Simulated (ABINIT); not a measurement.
Computed results, one entry a study.

## KSnCl3 (Pm-3m): zone-centre phonons

It takes space group Pm-3m (No. 221, cubic). The conventional cell has a = 5.499 Å, b = 5.499 Å, c = 5.499 Å, α = 90.00°, β = 90.00°, γ = 90.00°. Nearest to K lie 12 Cl at 3.89 Å. Nearest to Sn lie 6 Cl at 2.75 Å. Cl has 2 Sn at 2.75 Å and 4 K at 3.89 Å nearest. Farther neighbours and most contacts between anions are not listed.

```yaml
method: DFT PBEsol, scalar-relativistic, plane waves, PseudoDojo norm-conserving pseudopotentials
program: ABINIT 10.8.3
settings_of_one_run: cutoff 33 Ha, 4×4×4 k-mesh, nonlocal form spherical harmonics, Gaussian occupations, smearing width 0.01 Ha, q point (0, 0, 0), tolvrs 1.00e-10
notes: The structure was built from a prototype and need not be the compound’s stable phase. These are harmonic frequencies at zero temperature: anharmonic shifts and linewidths and thermal expansion are left out. In a metal the frequencies hang on the k mesh and the smearing, most of all near Kohn anomalies.
space_group_after_relaxation: Pm-3m
volume_per_atom: 33.3 Å³
gap_on_the_k_mesh: 0.556 eV
highest_optical_zone_centre_mode_no_lo_to_term: 83.6 cm⁻¹
lowest_optical_zone_centre_mode: -72.4 cm⁻¹
imaginary_optical_modes_at_the_zone_centre_no_q_mesh_in_this_session: yes
```

At the PBEsol level the optical modes of KSnCl3 (Pm-3m) at the zone centre run from 72i to 84 cm⁻¹, so the structure is a saddle point, with 6 modes beyond 10i cm⁻¹ there. A gap of 0.56 eV stands on the final mesh although smearing was kept, so ε∞, Born charges and the LO-TO term are missing.

Measured cost of this study's runs, whether or not they are used above (ABINIT, PBEsol, KSnCl3, 5 atoms, k-mesh 4×4×4), on shared hosts:

| run | cutoff | hardware | runs | wall time |
| --- | --- | --- | --- | --- |
| single point | 33 Ha | 4 MPI ranks of Arm Neoverse V1 | 2 | 46 to 72 s each |
| relax cell and atoms | 33 Ha | 4 MPI ranks of Arm Neoverse V1 | 1 | 4.7 min |
| relax cell and atoms | 41 Ha | 4 MPI ranks of Arm Neoverse V1 | 1 | 5.2 min |
| zone-centre linear response | 33 Ha | 4 MPI ranks of Arm Neoverse V1 | 1 | 6.7 min |
| zone-centre analysis | 33 Ha | 1 thread of Arm Neoverse V1 | 2 | 0.51 to 0.52 s each |

Each time is that of one step. Some steps read the files of earlier runs, which need not all be listed here.

[Host names and launcher messages were left out of these logs when they were recorded.]

[Logs are printed without paths, hosts, clocks, repeated set-up lines and the standing remarks that a program may print on its own settings, such as how far it seeks lower states.]

[Hosts, paths, dates, database ids (printed as entryN), source tags and the programs' standing remarks are cut or masked in the printed files.]
